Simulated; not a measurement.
# I(V) of Ag(100) / 3 layers LiH / Au(100)

Aim: the current through Ag(100) / 3 layers LiH / Au(100) against voltage, with the density solved under bias.

Program: an electronic-structure code. Level of theory: plane-wave DFT, PBE+D3(BJ), PAW files; relaxation of a short slab with its lowest layers held; PAW set soft_1, in the first sound run; inputs show where later runs differ. Results are calculated unless marked as measured.

**1. The structure**

The cell holds 14 atoms: 4 Ag, 3 H, 3 Li and 4 Au. Its edges and angles: a = 2.889 Å, b = 2.889 Å, c = 37.103 Å, α = 90.0°, β = 90.0°, γ = 90.0°. It derives from LiH and Ag and Au. Vacuum lies along c.

**2. Relaxation of a short slab**

The distances at the junction aren't known in advance. A short slab of four layers a side finds them cheaply; its lowest layers are held. D3(BJ) dispersion is added in case the barrier binds weakly; it also acts between the metal's atoms, where it tends to overbind.

Input file input.yaml:

```yaml
crystal:
  lattice:
    - [2.8893797293, 0.0, 0.0]
    - [0.0, 2.8893797293, 0.0]
    - [0.0, 0.0, 37.1026970637]
  atoms:
    - { symbol: Ag, position: [0.5, 0.5, 0.1617133113] }
    - { symbol: Ag, position: [0.0, 0.0, 0.216779389] }
    - { symbol: Ag, position: [0.5, 0.5, 0.2718454667] }
    - { symbol: Ag, position: [0.0, 0.0, 0.3269115444] }
    - { symbol: H, position: [0.0, 0.0, 0.4050729782] }
    - { symbol: Li, position: [0.5, 0.5, 0.4050729782] }
    - { symbol: H, position: [0.5, 0.5, 0.4600528426] }
    - { symbol: Li, position: [0.0, 0.0, 0.4600528426] }
    - { symbol: H, position: [0.0, 0.0, 0.515032707] }
    - { symbol: Li, position: [0.5, 0.5, 0.515032707] }
    - { symbol: Au, position: [0.0, 0.0, 0.5931941408] }
    - { symbol: Au, position: [0.5, 0.5, 0.6479394382] }
    - { symbol: Au, position: [0.0, 0.0, 0.7026847356] }
    - { symbol: Au, position: [0.5, 0.5, 0.7574300331] }
kpoints:
  mp_grid: { grid: [9, 9, 1] }
hamiltonian:
  xc: pbe
  dispersion: d3bj
  pseudopotentials: { kind: paw, paw: { folder: soft_1 } }
scf:
  occupations: { method: fermi_dirac, width: 0.1 }
relax:
  f_tol: 0.03
  max_steps: 80
  constraints: [{ sites: [0, 1] }]
output:
  write_potential: true
  write_density: true
  volumetric_format: npy
```

On the command line:

```bash
> dft run input.yaml --threads 4 --pin off --max-ram 15360MiB --backend cpu --events-out ev --progress --plain --runs-dir out
```

Numbers of over 12 decimals in the logs are rounded to 6 here.

Log:

```text
Engine: dft, aarch64-unknown-linux-gnu
Pseudopotentials: kind: paw
Pseudopotential: Ag, paw, valence charge 19, recommended cutoff 420 eV (normal), soft_1/Ag.paw
Pseudopotential: H, paw, valence charge 1, recommended cutoff 420 eV (normal), soft_1/H.paw
Pseudopotential: Li, paw, valence charge 3, recommended cutoff 420 eV (normal), soft_1/Li.paw
Pseudopotential: Au, paw, valence charge 19, recommended cutoff 420 eV (normal), soft_1/Au.paw
Functional definition: PBE
  parameter kappa = 0.804
  parameter beta = 0.066725
  exchange = pbe_x(kappa = kappa, mu = beta*pi^2/3)
  correlation = pbe_c(beta = beta)
Crystal: 14 atoms, lattice volume = 309.752 Å³
Basis set: ecut = 420 eV, 6015 PW (Γ), exchange–correlation on 40×40×500 points (8 copies of the dense FFT grid, shifted against one another)
Bands: 99, of which v1, the nominal top of the filled ones, is band 82 counted from 1 (81 counted from 0)
Symmetry: 8 space group operations
Space group: P4mm (ITA 99), of the structure as read, at distance tolerance 6.8e-5 Å
k-points: 15 of 81
Non-local potential: Ag, projectors of the file, l = 0: 3, l = 1: 2, l = 2: 2, l = 3: 1
Non-local potential: H, projectors of the file, l = 0: 2, l = 1: 1
Non-local potential: Li, projectors of the file, l = 0: 3, l = 1: 2, l = 2: 1
Non-local potential: Au, projectors of the file, l = 0: 3, l = 1: 2, l = 2: 2, l = 3: 1
PAW form: soft (Blöchl's): semilocal exchange-correlation on the pseudo side does not see the compensation charge
PAW one-centre angular grid: Ag, 590 points (default); XC on 64 Gauss nodes
PAW one-centre angular grid: H, 110 points (default); XC on 64 Gauss nodes
PAW one-centre angular grid: Li, 110 points (default); XC on 96 Gauss nodes
PAW one-centre angular grid: Au, 590 points (default); XC on 64 Gauss nodes
Initial density: superposition of atomic densities (neutral atoms: chi_scale 0, normalization atom)
Initial wavefunctions: pseudopotential atomic-orbital guess
Functional: x = pbe(κ = 0.804, μ = 0.219515), c = pbe(β = 0.066725)
SCF iter   1: F=—  HF=-83640.528359 eV  |F-HF|=—  |Δ(HF+E_count)|=         —  Δρ=6.36e-2  dr2=1.42e2  ethr=3.10e-3  ⟨swp⟩=8.6  Hψ=6522  notcnv=0  defer=31
preconditioner: auto → LDOS  [metal: Δε(μ)=0.073 eV  Ē_g=7.282 eV  σ=0.100 eV  W_gap=0.18  n_scr=80 (ndim 8)  ℏωp=20.5 eV  f_vac=0.323  D(μ)=5.50/eV (n_scr^D=20)  β→1.0]
SCF iter   2: F=—  HF=-83637.887180 eV  |F-HF|=—  |Δ(HF+E_count)|=    2.64e0  Δρ=4.85e-2  dr2=3.08e1  ethr=3.10e-3  ⟨swp⟩=3.0  Hψ=3291  notcnv=0  defer=69
SCF iter   3: F=—  HF=-83635.816529 eV  |F-HF|=—  |Δ(HF+E_count)|=    2.07e0  Δρ=2.66e-2  dr2=1.02e1  ethr=3.10e-3  ⟨swp⟩=2.3  Hψ=3062  notcnv=0  defer=82
SCF iter   4: F=—  HF=-83634.978064 eV  |F-HF|=—  |Δ(HF+E_count)|=   8.38e-1  Δρ=8.16e-3  dr2=3.51e0  ethr=3.10e-3  ⟨swp⟩=2.1  Hψ=2522  notcnv=0  defer=89
SCF iter   5: F=—  HF=-83634.683076 eV  |F-HF|=—  |Δ(HF+E_count)|=   2.95e-1  Δρ=3.95e-3  dr2=1.18e0  ethr=2.14e-3  ⟨swp⟩=2.3  Hψ=1744  notcnv=0  defer=88
SCF iter   6: F=—  HF=-83634.546239 eV  |F-HF|=—  |Δ(HF+E_count)|=   1.37e-1  Δρ=2.37e-3  dr2=1.02e-1  ethr=7.19e-4  ⟨swp⟩=3.2  Hψ=1997  notcnv=0  defer=91
SCF iter   7: F=—  HF=-83634.545976 eV  |F-HF|=—  |Δ(HF+E_count)|=   2.63e-4  Δρ=1.53e-3  dr2=3.32e-2  ethr=6.19e-5  ⟨swp⟩=2.0  Hψ=2223  notcnv=0  defer=97
SCF iter   8: F=—  HF=-83634.541880 eV  |F-HF|=—  |Δ(HF+E_count)|=   4.10e-3  Δρ=4.61e-4  dr2=2.62e-3  ethr=2.02e-5  ⟨swp⟩=2.0  Hψ=2012  notcnv=0  defer=97
SCF iter   9: F=—  HF=-83634.541245 eV  |F-HF|=—  |Δ(HF+E_count)|=   6.35e-4  Δρ=1.47e-4  dr2=4.75e-4  ethr=1.59e-6  ⟨swp⟩=2.0  Hψ=2102  notcnv=0  defer=99
SCF iter  10: F=—  HF=-83634.541241 eV  |F-HF|=—  |Δ(HF+E_count)|=   3.61e-6  Δρ=1.14e-4  dr2=5.19e-5  ethr=2.90e-7  ⟨swp⟩=2.0  Hψ=1975  notcnv=0  defer=99
SCF iter  11: F=-83634.541229 eV  HF=-83634.541230 eV  |F-HF|=8.85e-7  |Δ(HF+E_count)|=   1.14e-5  Δρ=1.94e-5  dr2=1.95e-6  ethr=1.37e-8  ⟨swp⟩=11.8  Hψ=13408  notcnv=0
SCF 1 converged in 11 iterations: F = -83634.541229 eV  dr2 = 1.95e-6
  greatest PAW one-centre occupation: 1.001 electrons in one spin orbital (limit 2), on the Ag atom at site 2 (counted from 0), in its partial waves of l = 0
relax step   1: F+E_penalty+E_count = -83634.54122922 eV  Δ(F+E_penalty+E_count) = +0.000e0 eV  max|allowed force component| = 5.454e-1 eV/Å  Δτ_max = 0.0000 Å  (11 SCF iters, dr2 threshold 2.25e-5 eV, accepted)
Initial density: handed on by an earlier stage of this run
Initial wavefunctions: those handed on with the density
iter 1 solved again at ethr=9.47e-5 eV; its pass at ethr=3.10e-3 eV (dr2=1.55e-1 eV) is discarded
SCF iter   1: F=—  HF=-83634.700550 eV  |F-HF|=—  |Δ(HF+E_count)|=         —  Δρ=4.71e-3  dr2=1.56e-1  ethr=9.47e-5  ⟨swp⟩=1.6  Hψ=5245  notcnv=0  defer=101
preconditioner: auto → LDOS  [metal: Δε(μ)=0.066 eV  Ē_g=8.733 eV  σ=0.100 eV  W_gap=0.16  n_scr=80 (ndim 8)  ℏωp=20.5 eV  f_vac=0.321  D(μ)=2.44/eV (n_scr^D=14)  β→1.0]
SCF iter   2: F=—  HF=-83634.693046 eV  |F-HF|=—  |Δ(HF+E_count)|=   7.50e-3  Δρ=3.05e-3  dr2=6.40e-2  ethr=9.47e-5  ⟨swp⟩=2.0  Hψ=2546  notcnv=0  defer=101
SCF iter   3: F=—  HF=-83634.679177 eV  |F-HF|=—  |Δ(HF+E_count)|=   1.39e-2  Δρ=9.33e-4  dr2=6.13e-3  ethr=3.90e-5  ⟨swp⟩=2.1  Hψ=2633  notcnv=0  defer=98
SCF iter   4: F=—  HF=-83634.677947 eV  |F-HF|=—  |Δ(HF+E_count)|=   1.23e-3  Δρ=2.71e-4  dr2=3.25e-4  ethr=3.74e-6  ⟨swp⟩=2.2  Hψ=2434  notcnv=0  defer=101
SCF iter   5: F=—  HF=-83634.677888 eV  |F-HF|=—  |Δ(HF+E_count)|=   5.88e-5  Δρ=6.21e-5  dr2=2.31e-5  ethr=1.98e-7  ⟨swp⟩=2.1  Hψ=2243  notcnv=0  defer=101
SCF iter   6: F=-83634.677886 eV  HF=-83634.677891 eV  |F-HF|=4.46e-6  |Δ(HF+E_count)|=   2.93e-6  Δρ=3.50e-5  dr2=6.58e-6  ethr=1.13e-8  ⟨swp⟩=11.1  Hψ=13080  notcnv=0
SCF 2 converged in 6 iterations: F = -83634.677886 eV  dr2 = 6.58e-6
  greatest PAW one-centre occupation: 1.001 electrons in one spin orbital (limit 2), on the Ag atom at site 1 (counted from 0), in its partial waves of l = 0
relax step   2: F+E_penalty+E_count = -83634.67788641 eV  Δ(F+E_penalty+E_count) = -1.367e-1 eV  max|allowed force component| = 2.015e-1 eV/Å  Δτ_max = 0.1947 Å  (6 SCF iters, dr2 threshold 1.86e-5 eV, accepted)
SCF iter   1: F=—  HF=-83634.873941 eV  |F-HF|=—  |Δ(HF+E_count)|=         —  Δρ=7.16e-3  dr2=3.69e-1  ethr=1.81e-3  ⟨swp⟩=4.7  Hψ=3773  notcnv=0  defer=66
preconditioner: auto → LDOS  [metal: Δε(μ)=0.042 eV  Ē_g=8.701 eV  σ=0.100 eV  W_gap=0.11  n_scr=80 (ndim 8)  ℏωp=20.5 eV  f_vac=0.324  D(μ)=2.48/eV (n_scr^D=14)  β→1.0]
[...]
relax step   6: F+E_penalty+E_count = -83635.09767494 eV  Δ(F+E_penalty+E_count) = -7.676e-2 eV  max|allowed force component| = 1.132e-1 eV/Å  Δτ_max = 0.1939 Å  (6 SCF iters, dr2 threshold 3.58e-5 eV, accepted)
relax step   7: F+E_penalty+E_count = -83635.18318636 eV  Δ(F+E_penalty+E_count) = -8.551e-2 eV  max|allowed force component| = 8.628e-2 eV/Å  Δτ_max = 0.1977 Å  (7 SCF iters, dr2 threshold 3.85e-6 eV, accepted)
relax step   8: F+E_penalty+E_count = -83635.25861865 eV  Δ(F+E_penalty+E_count) = -7.543e-2 eV  max|allowed force component| = 1.238e-1 eV/Å  Δτ_max = 0.1959 Å  (7 SCF iters, dr2 threshold 2.24e-6 eV, accepted)
relax step   9: F+E_penalty+E_count = -83635.29260226 eV  Δ(F+E_penalty+E_count) = -3.398e-2 eV  max|allowed force component| = 2.099e-1 eV/Å  Δτ_max = 0.1908 Å  (7 SCF iters, dr2 threshold 8.91e-6 eV, accepted)
relax step  10: F+E_penalty+E_count = -83635.33620484 eV  Δ(F+E_penalty+E_count) = -4.360e-2 eV  max|allowed force component| = 3.240e-1 eV/Å  Δτ_max = 0.1941 Å  (6 SCF iters, dr2 threshold 4.40e-5 eV, accepted)
relax step  11: F+E_penalty+E_count = -83635.39141897 eV  Δ(F+E_penalty+E_count) = -5.521e-2 eV  max|allowed force component| = 1.461e-1 eV/Å  Δτ_max = 0.1934 Å  (6 SCF iters, dr2 threshold 1.00e-4 eV, accepted)
relax step  12: F+E_penalty+E_count = -83635.42837593 eV  Δ(F+E_penalty+E_count) = -3.696e-2 eV  max|allowed force component| = 1.082e-1 eV/Å  Δτ_max = 0.1943 Å  (7 SCF iters, dr2 threshold 4.35e-6 eV, accepted)
relax step  13: F+E_penalty+E_count = -83635.45282241 eV  Δ(F+E_penalty+E_count) = -2.445e-2 eV  max|allowed force component| = 8.552e-2 eV/Å  Δτ_max = 0.1935 Å  (7 SCF iters, dr2 threshold 2.38e-6 eV, accepted)
relax step  14: F+E_penalty+E_count = -83635.46320508 eV  Δ(F+E_penalty+E_count) = -1.038e-2 eV  max|allowed force component| = 7.526e-2 eV/Å  Δτ_max = 0.1947 Å  (7 SCF iters, dr2 threshold 4.01e-6 eV, accepted)
relax step  15: F+E_penalty+E_count = -83635.46299883 eV  Δ(F+E_penalty+E_count) = +2.062e-4 eV  max|allowed force component| = 6.691e-2 eV/Å  Δτ_max = 0.0639 Å  (6 SCF iters, dr2 threshold 3.54e-6 eV, rejected (line search))
SCF iter   1: F=—  HF=-83635.468354 eV  |F-HF|=—  |Δ(HF+E_count)|=         —  Δρ=1.83e-3  dr2=1.65e-2  ethr=1.42e-4  ⟨swp⟩=3.1  Hψ=2848  notcnv=0  defer=98
preconditioner: auto → LDOS  [metal: Δε(μ)=0.153 eV  Ē_g=8.938 eV  σ=0.100 eV  W_gap=0.35  n_scr=80 (ndim 8)  ℏωp=20.5 eV  f_vac=0.379  D(μ)=3.02/eV (n_scr^D=14)  β→1.0]
SCF iter   2: F=—  HF=-83635.466796 eV  |F-HF|=—  |Δ(HF+E_count)|=   1.56e-3  Δρ=1.10e-3  dr2=1.03e-2  ethr=1.01e-5  ⟨swp⟩=2.3  Hψ=2870  notcnv=0  defer=98
SCF iter   3: F=—  HF=-83635.464829 eV  |F-HF|=—  |Δ(HF+E_count)|=   1.97e-3  Δρ=3.12e-4  dr2=5.47e-4  ethr=6.29e-6  ⟨swp⟩=2.0  Hψ=2550  notcnv=0  defer=98
SCF iter   4: F=—  HF=-83635.464711 eV  |F-HF|=—  |Δ(HF+E_count)|=   1.18e-4  Δρ=9.63e-5  dr2=8.07e-5  ethr=3.34e-7  ⟨swp⟩=3.0  Hψ=3119  notcnv=0  defer=98
SCF iter   5: F=—  HF=-83635.464304 eV  |F-HF|=—  |Δ(HF+E_count)|=   4.07e-4  Δρ=2.68e-5  dr2=1.08e-5  ethr=4.92e-8  ⟨swp⟩=2.1  Hψ=2095  notcnv=0  defer=98
SCF iter   6: F=—  HF=-83635.464303 eV  |F-HF|=—  |Δ(HF+E_count)|=   8.95e-7  Δρ=7.08e-6  dr2=8.58e-7  ethr=6.59e-9  ⟨swp⟩=2.0  Hψ=2100  notcnv=0  defer=98
SCF iter   7: F=—  HF=-83635.464303 eV  |F-HF|=—  |Δ(HF+E_count)|=   3.12e-8  Δρ=2.24e-6  dr2=1.23e-7  ethr=5.23e-10  ⟨swp⟩=2.0  Hψ=2089  notcnv=0  defer=98
SCF iter   8: F=-83635.464303 eV  HF=-83635.464303 eV  |F-HF|=4.83e-9  |Δ(HF+E_count)|=   1.64e-8  Δρ=5.94e-7  dr2=9.26e-9  ethr=6.10e-11  ⟨swp⟩=9.2  Hψ=9700  notcnv=0
SCF 16 converged in 8 iterations: F = -83635.464303 eV  dr2 = 9.26e-9
relax step  16: F+E_penalty+E_count = -83635.46430341 eV  Δ(F+E_penalty+E_count) = -1.098e-3 eV  max|allowed force component| = 4.156e-3 eV/Å  Δτ_max = 0.0275 Å  (8 SCF iters, accepted)
NSCF: frozen V_eff on 15 k-points
the band table was solved once a step of the walk had ended and its energy, with any forces and stress, was formed, with the checks that follow a solve (7606 applications of the Hamiltonian). They found nothing against the state; the energy, forces and stress were not computed again (output.eigenvalues in the input reference)
WARN: The output density's exchange-correlation potential varies sharply where the density is thin. Do not read a vacuum level from v_tot or v_xc, or from such a field of the output density. On a cell that repeats whose density bears no net charge and no dipole along the vacuum's axis use v_es (v_loc + v_h of the components); under efield.dipole_correction with no amplitude use v_es + v_field, which holds any externa [...]
SCF converged after 8 iterations
Free energy (F): -83635.464303 eV
Harris-Foulkes:  -83635.464303 eV  (|F-HF|=4.83e-9)
Internal energy: -83635.368275 eV  (E = F + TS)
E sigma→0 (E₀):  -83635.416289 eV
Entropy (-TS):   -0.096028 eV (-6.859 meV/atom)
Fermi energy:    6.932433 eV
--- Per-component energies (eV) ---
  E_band       = -3819.169705
  E_kinetic    = 4274.267349
  E_local      = -252442.822367  (includes V_loc(G=0)·N_el)
  E_nonlocal   = 461.938505
  E_hartree    = 124724.956372
  E_xc         = -1551.410541
  E_vxc        = -1920.793775  (∫ρ·V_xc dr)
  E_paw        = -54822.908068  (= ΣΔE_a)
  E_vpaw       = -3641.691734  (= ΣTr[D̂ρ^β])
  E_aug_tail   = 0.006368  (compensation charges beyond the density's cutoff)
  E_ewald      = 95725.841216
  E_disp       = -5.237111  (pairwise vdW)
  E_smearing   = -0.096028  (= −TS)
  E_closure    = 0.000000  (closes the sum)
  Σ components = -83635.464303   (vs F -83635.464303, Δ=0.00e0)
--- Forces (eV/Å), atoms counted from 1 ---
  atom   1  Ag     0.00000000     0.00000000     0.00881837
  atom   2  Ag     0.00000000     0.00000000    -0.00263565
  atom   3  Ag    -0.00000000     0.00000000    -0.00073698
  atom   4  Ag    -0.00000000     0.00000000     0.00165983
  atom   5  H      0.00000000     0.00000000     0.00028002
  atom   6  Li     0.00000000     0.00000000    -0.00182285
  atom   7  H      0.00000000     0.00000000    -0.00170942
  atom   8  Li     0.00000000     0.00000000     0.00001082
  atom   9  H     -0.00000000     0.00000000    -0.00415643
  atom  10  Li     0.00000000     0.00000000     0.00087251
  atom  11  Au     0.00000000     0.00000000     0.00188810
  atom  12  Au     0.00000000     0.00000000    -0.00036111
  atom  13  Au     0.00000000     0.00000000    -0.00135049
  atom  14  Au     0.00000000     0.00000000    -0.00072259
  max |Σ_I F_I| component: 3.41e-5 eV/Å
--- Band table (eV; the first three rows and the last of 15) ---
  k-point 0: bands = [... 78 lower, 4.4057, 4.6310, 4.9205, 5.0778, 5.0778, 5.1009, 6.8030, 7.4431, ... 13 higher]
  k-point 1: bands = [... 78 lower, 4.5272, 4.5311, 4.9612, 5.0688, 5.1435, 5.4911, 7.1670, 7.8835, ... 13 higher]
  k-point 2: bands = [... 78 lower, 4.3966, 4.5155, 4.8477, 5.1185, 5.7618, 6.1964, 8.0209, 8.6306, ... 13 higher]
  k-point 14: bands = [... 78 lower, 7.7356, 8.0047, 8.0404, 8.7374, 8.9399, 9.5101, 9.5527, 9.9408, ... 13 higher]
--- Relaxed structure (16 steps of the walk, 15 accepted, 0 SCFs on fresh bases) ---
  F+E_penalty+E_count = -83635.46430341 eV   max|allowed force component| = 4.156e-3 eV/Å
  atoms:
    - { symbol: Ag, position: [0.5, 0.5, 0.1617133113] }
    - { symbol: Ag, position: [0.0, 0.0, 0.216779] }
    - { symbol: Ag, position: [0.5, 0.5, 0.272333] }
    - { symbol: Ag, position: [0, 0.0, 0.327231] }
    - { symbol: H, position: [0, 0.0, 0.380384] }
    - { symbol: Li, position: [0.5, 0.5, 0.379277] }
    - { symbol: H, position: [0.5, 0.5, 0.432436] }
    - { symbol: Li, position: [0, 0.0, 0.431692] }
    - { symbol: H, position: [0, 0.0, 0.483607] }
    - { symbol: Li, position: [0.5, 0.5, 0.485196] }
    - { symbol: Au, position: [0, 0.0, 0.533313] }
    - { symbol: Au, position: [0.5, 0.5, 0.589290] }
    - { symbol: Au, position: [0, 0.0, 0.645215] }
    - { symbol: Au, position: [0.5, 0.5, 0.700839] }
```

Run time: 3.5 min. Hardware: 4 threads of Arm Neoverse V1, shared host; peak memory 1.1 GiB; 14 min of CPU time.

Relaxation path:

| step | energy less that of the first step (eV) | largest force component (eV/Å) |
| --- | --- | --- |
| 1 | 0.0000 | 0.5454 |
| 2 | -0.1367 | 0.2015 |
| 3 | -0.2674 | 0.1700 |
| 4 | -0.3941 | 0.1558 |
| 5 | -0.4797 | 0.2065 |
| 6 | -0.5564 | 0.1132 |
| 7 | -0.6420 | 0.0863 |
| 8 | -0.7174 | 0.1239 |
| 9 | -0.7514 | 0.2099 |
| 10 | -0.7950 | 0.3240 |
| 11 | -0.8502 | 0.1461 |
| 12 | -0.8871 | 0.1082 |
| 13 | -0.9116 | 0.0855 |
| 14 | -0.9220 | 0.0753 |
| 15 | -0.9218 | 0.0669 |
| 16 | -0.9231 | 0.0042 |

Relaxation step 15 was tried and not accepted.

The run keeps the 8 symmetry operations that it works with, so distortions that break them were not tested.

The atoms that moved most (Å):

| atom | dx | dy | dz | length |
| --- | --- | --- | --- | --- |
| Au11 | 0.000 | 0.000 | -2.222 | 2.222 |
| Au12 | 0.000 | 0.000 | -2.176 | 2.176 |
| Au13 | 0.000 | 0.000 | -2.132 | 2.132 |
| Au14 | 0.000 | 0.000 | -2.100 | 2.100 |
| H9 | 0.000 | 0.000 | -1.166 | 1.166 |
| Li10 | 0.000 | 0.000 | -1.107 | 1.107 |
| Li8 | 0.000 | 0.000 | -1.052 | 1.052 |
| H7 | 0.000 | 0.000 | -1.025 | 1.025 |

This step gave:

```yaml
free_energy: -83635.4643 eV
energy_at_zero_smearing: -83635.4163 eV
fermi_energy: 6.932 eV
```

One spacing between layers goes from 2.90 Å at the start to 1.79 Å. The largest force component on a free atom ends at 0.0042 eV/Å, under the tolerance of 0.03, after 16 steps.

[end of part 1 of 2]

[Logs are printed without paths, hosts, clocks, repeated set-up lines and the standing remarks that a program may print on its own settings, such as how far it seeks lower states.]

[Hosts, paths, dates, database ids (printed as entryN), source tags and the programs' standing remarks are cut or masked in the printed files.]
